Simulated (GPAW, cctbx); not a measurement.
## SbIrO4: deformation density and structure factors from DFT

Question: by how much does bonding change the X-ray structure factors of SbIrO4, how firmly does DFT give the change, and what does a routine refinement make of it?

The start was made by putting kin elements into a known structure type; the compound need not exist, or be stable, in this form. All numbers below are calculated.

## 1. Relax the structure

The density hangs on the geometry, so cell and atoms are relaxed first, with the symmetry held. The cutoff is set higher than for the density because stress converges slowly with plane waves.

Settings: GPAW 26.7.0, PBE, 900 eV, 4×4×4 k-points, Fermi–Dirac width 0.05 eV, BFGS to 0.03 eV/Å.

```text
cell
1.0
     3.898000000    0.000000000    0.000000000
     0.000000000    3.898000000    0.000000000
    -1.949000000   -1.949000000    4.701000000
Ir Sb O
1 1 4
Direct
0.000000000 0.000000000 0.000000000
0.250000000 0.750000000 0.500000000
0.793900000 0.793900000 0.587800000
0.460400000 0.960400000 0.920800000
0.206100000 0.206100000 0.412200000
0.039600000 0.539600000 0.079200000
```

```console
$ OMP_NUM_THREADS=1 mpirun -n 4 gpaw python run.py > gpaw.log
```

```text
BFGS:    0      -39.225719        2.322252
BFGS:    1      -39.449049        1.595486
BFGS:    2      -39.744443        0.973636
BFGS:    3      -39.813162        0.724524
...
BFGS:   11      -39.914878        0.145455
BFGS:   12      -39.917413        0.051499
BFGS:   13      -39.917919        0.022812
cell  4.0386 4.0386 5.7150  110.69 110.69 90.00
volume 80.740 A^3, largest force 0.022 eV/A, largest stress 0.12 GPa
```

The cell moved far, while the k-mesh and basis were chosen for the start, so the final shape may be somewhat biased.

After 13 steps the volume has changed by +13.0 % and the energy by -0.692 eV; the largest stress left is 0.12 GPa. It took 4.2 min on 4 cores of Arm Neoverse V2 (shared host), peak memory 1.5 GiB.

Relaxed structure: I-4m2 (no. 119), a = 4.0386 Å, b = 4.0386 Å, c = 9.9007 Å, α = 90.00°, β = 90.00°, γ = 90.00°.

| atom | mult. | x | y | z |
| --- | --- | --- | --- | --- |
| Ir1 | 2 | 0 | 0 | 0 |
| Sb1 | 2 | 1/2 | 0 | 1/4 |
| O1 | 4 | 1/2 | 1/2 | 0.2959 |
| O2 | 4 | 1/2 | 0 | 0.4639 |

## 2. Density and charge transfer

X-rays see the whole electron density, so the PAW density is rebuilt with its core regions. Subtracting spherical free atoms from the same code cancels the cores and leaves the deformation density Δρ, the part due to bonding.

Settings: PBE, 550 eV, 5×5×5 k-points, Fermi–Dirac width 0.05 eV; primitive cell of 6 atoms.

```console
$ OMP_NUM_THREADS=1 mpirun -n 4 gpaw python run.py > gpaw.log
```

```text
|iter:   1|       0s |  -43.672282 | +0.44 |       |
|iter:   2|       1s |  -42.359407 | -1.30 | -0.95 |
|iter:   3|       2s |  -39.223780 | -0.74 | -1.02 |
...
|iter:   9|       7s |  -39.195700c| -5.93 | -3.56 |
|iter:  10|       8s |  -39.195701c| -7.17 | -4.28c|
|iter:  11|       8s |  -39.195701c| -7.61c| -4.94c|
```

```text
gpts.py:43: UserWarning: Initial realspace grid (24,24,32) inconsistent with symmetries.
gpts.py:43: UserWarning: Initial realspace grid (24,24,32) inconsistent with symmetries.
gpts.py:43: UserWarning: Initial realspace grid (24,24,32) inconsistent with symmetries.
gpts.py:43: UserWarning: Initial realspace grid (24,24,32) inconsistent with symmetries.
gpts.py:70: UserWarning: Using symmetrized grid: (32,32,32).
gpts.py:70: UserWarning: Using symmetrized grid: (32,32,32).
gpts.py:70: UserWarning: Using symmetrized grid: (32,32,32).
gpts.py:70: UserWarning: Using symmetrized grid: (32,32,32).
grid (64, 64, 64)  electrons 160.000  moved by bonding 1.968 e
deformation density beyond 0.5 A of the nuclei: max 0.652, min -0.984 e/A^3
atom        x       y       z   Voronoi charge  moment
Ir1    0.0000  0.0000  0.0000      0.235       0.00
Sb2    0.2500  0.7500  0.5000      0.563       0.00
O 3    0.7959  0.7959  0.5919     -0.206       0.00
O 4    0.4639  0.9639  0.9279     -0.193       0.00
O 5    0.2041  0.2041  0.4081     -0.206       0.00
O 6    0.0361  0.5361  0.0721     -0.193       0.00
mean inner potential of superposed free atoms 18.290 V
total magnetic moment 0.000 muB
```

Deformation density in a plane through the shortest contact of the Ir atom at the origin, in 0.01 e/Å³ (clipped at ±99); x from -1.6 to 3.6 Å, y from 2.4 down to -2.4 Å:

```text
 -7   6   7   .   .   8   3  -1  -1  -1  -1  -1  -1  -1  -1  -1
 -2  14  16   .   .  -5   0  -1  -1  -1  -1  -1  -1  -1  -1  -1
 -7   4   6 -10   .   9   3  -1  -2  -1  -1  -1  -1  -1  -1  -1
 -7  -4   0   5   8   3  -1  -2  -2  -1   0   1   0  -1  -1  -1
  1  -2  -3  -2 -29 -39  -4  -3  -1   4   8   9   5   0  -1  -1
  3   7  -8  10  -8   .  19 -10   6  15   .  34   9   2  -1  -2
  3  14 -28 -97   .   . -91 -41   9  12   .   .   4   2  -1  -2
  5   7  -8  10  -5   .  18  -9   6  15   .  33   9   2  -1  -2
  1  -2  -3  -2 -30 -38  -4  -3  -1   4   8   9   4   0  -1  -1
 -7  -4   0   5   8   3  -1  -2  -2  -1   0   1   0  -1  -1  -1
 -7   4   6 -10   .   8   3  -1  -1  -1  -1  -1  -1  -1  -1  -1
 -2  14  16   .   .  -5   0  -1  -1  -1  -1  -1  -1  -1  -1  -1
 -7   6   7   .   .   8   3  -1  -1  -1  -1  -1  -1  -1  -1  -1
```

Atoms in or within 0.15 Å of the plane: Ir (0.0, 0.0), O (2.0, 0.0), O (-0.4, -2.0), O (-0.4, 2.0) Å. Dots mark points within about 0.45 Å of a nucleus; large values next to them are atomic features.

O gains most (-0.20 e) and Sb loses most (+0.56 e), in averages over each element's sites, as electronegativity suggests. Such charges fall far short of formal ones, since overlapping free atoms already put density on their neighbours. Along the shortest contact from the Ir atom at the map's origin, Ir–O at 2.02 Å, Δρ is -0.10 e/Å³ at the midpoint and highest, +0.19, 1.39 Å from Ir (points within 0.5 Å of a nucleus left out): density leaves the middle of this contact. At the midpoints of other shortest contacts it is +0.03 (Sb–O, 2.07 Å), -0.04 (O–O, 2.62 Å) and -0.04 (Ir–Sb, 3.19 Å) e/Å³. Point values carry grid noise of about 0.01 e/Å³. The run needed 11 iterations, 16 s.

## 3. From the density to structure factors

The Fourier components of Δρ, added to those of the free atoms, give the static X-ray structure factors; the Mott–Bethe relation turns them into the Fourier components V of the potential that fast electrons feel.

```text
static structure factors of the conventional cell: F in electrons, V (Mott-Bethe) in volts
   h  k  l      d  |F| table  |F| free   |F| DFT   change   |V| free  |V| DFT  change %
   0  0  2  4.9504    52.996    52.998    53.394    0.396     0.667    0.391    -41.3
   1  0  1  3.7395   176.899   176.851   176.869    0.018     7.784    7.794      0.1
   1  1  0  2.8557    49.331    49.200    49.466    0.266     0.648    0.587     -9.5
   1  0  3  2.5555   132.545   132.592   131.320   -1.271     3.891    4.131      6.2
   0  0  4  2.4752   234.577   234.310   235.427    1.117     9.455    9.261     -2.1
   1  1  2  2.4736   172.888   173.026   171.409   -1.617     4.756    5.037      5.9
   2  0  0  2.0193   238.333   237.966   239.462    1.496     9.494    9.321     -1.8
   1  1  4  1.8704    42.024    41.902    42.024    0.122     0.328    0.316     -3.7
   2  0  2  1.8697    46.993    46.849    46.550   -0.299     0.705    0.735      4.2
   1  0  5  1.7779   161.843   161.626   162.416    0.790     5.920    5.848     -1.2
   2  1  1  1.7768   145.074   144.922   145.348    0.426     4.628    4.587     -0.9
   0  0  6  1.6501    50.495    50.381    49.656   -0.725     1.041    1.097      5.4
   2  1  3  1.5844   117.735   117.650   117.610   -0.040     2.561    2.564      0.1
   2  0  4  1.5647   197.509   197.332   197.621    0.289     6.348    6.328     -0.3
```

The largest X-ray change is -1.62 e on 112, 0.9 % of |F|. For electrons V goes as (Z − F)/g², so a change of F counts against Z − F, which is small at low angle and wherever the atoms' terms cancel: |V| of 002 moves by -41.3 % (0.67 to 0.39 V) against +0.7 % in |F|. The last three rows still change by up to 0.72 e; the table stops while the angles are still low. The tabulated Hartree–Fock atoms differ from the free DFT atoms by up to 0.37 e, so the choice of reference atom matters too.

## 4. Convergence

Cutoff and k-mesh: one is changed at a time, to find what the result needs.

```
         run  ΔF 112 (e)  ΔF 200 (e)  ΔF 103 (e)  q(O) (e)  moved (e)   time
550 eV 5×5×5      -1.617      +1.496      -1.271    -0.200      1.968   16 s
250 eV 5×5×5      -0.545      +0.126      -0.725    -0.149      2.716  8.8 s
350 eV 5×5×5      -1.370      +1.166      -1.145    -0.189      2.035   11 s
750 eV 5×5×5      -1.628      +1.506      -1.278    -0.201      1.885   32 s
550 eV 2×2×2      -1.691      +1.576      -1.331    -0.210      2.035  9.2 s
550 eV 3×3×3      -1.620      +1.458      -1.280    -0.202      2.013  9.7 s
```

Within 0.03 e of the base on all three: 750 eV 5×5×5. The largest error, 1.370 e, comes with 250 eV 5×5×5. The moved charge is off by up to 38 % among these runs. Times are from shared hosts.

## 5. What a spherical-atom refinement makes of it

Routine crystallography fits spherical atoms. To see the bias, intensities are simulated from tabulated atoms plus the DFT change ΔF, so that bonding alone can misfit (5288 reflections of the full sphere, merged to the counts below, to 0.4 Å, 0.5 % proportional noise plus counting noise, assumed isotropic U as listed, Δρ smeared by the mean U) and refined with cctbx over different ranges.

```
                    range  data      R1  GooF  U Ir1 (true 0.0025)  U Sb1 (true 0.0029)  U O1 (true 0.0053)  U O2 (true 0.0053)  largest shift (Å)  Δρ max, min (e/Å³)
                 all data   766  0.0032  1.10               0.0025               0.0029              0.0053              0.0053             0.0003         0.61, -0.74
 low resolution, d > 0.84    97  0.0029  1.63               0.0025               0.0029              0.0050              0.0056             0.0010         0.31, -0.26
     high order, d < 0.75   637  0.0033  0.98               0.0025               0.0029              0.0054              0.0053             0.0002         0.44, -0.59
occupancies free, d > 0.7   163  0.0029  1.43               0.0025               0.0029              0.0062              0.0063             0.0015         0.36, -0.41
```

With all data GooF is 1.10, diluted by the many high-angle data; the misfit shows at low resolution; the top residual peak lies 0.04 Å from O and 2.04 Å from Ir, on the atom. No U is off by more than 3 s.u. at low resolution. With Ir1 held at 1 and the scale free, the other occupancies refine to Sb1 1.000(0.002), O1 1.030(0.007) and O2 1.023(0.008), on sites that are all full: they absorb part of the misfit, and only ratios to the fixed site mean anything.

## 6. Answer

Bonding moves 1.97 e in the primitive cell of SbIrO4 and changes the structure factors of the conventional cell in the table above by at most 1.62 e (112, 0.9 %), and among reflections above 2 % of the strongest by up to 1.4 % (006). The shortest bond, Ir–O, has Δρ = -0.10 e/Å³ at its midpoint, a depletion. Within 0.03 e of the base on all three: 750 eV 5×5×5. The largest error, 1.370 e, comes with 250 eV 5×5×5. The moved charge is off by up to 38 % among these runs. With all data GooF is 1.10, diluted by the many high-angle data. Limits: static density, frozen cores, no spin–orbit coupling.

[Outputs are excerpts: Python notices, other lines and further rows are left out; steps that failed or that the build refused (PBEsol, TPSS) are not shown.]

[Logs are printed without paths, hosts, clocks, repeated set-up lines and the standing remarks that a program may print on its own settings, such as how far it seeks lower states.]
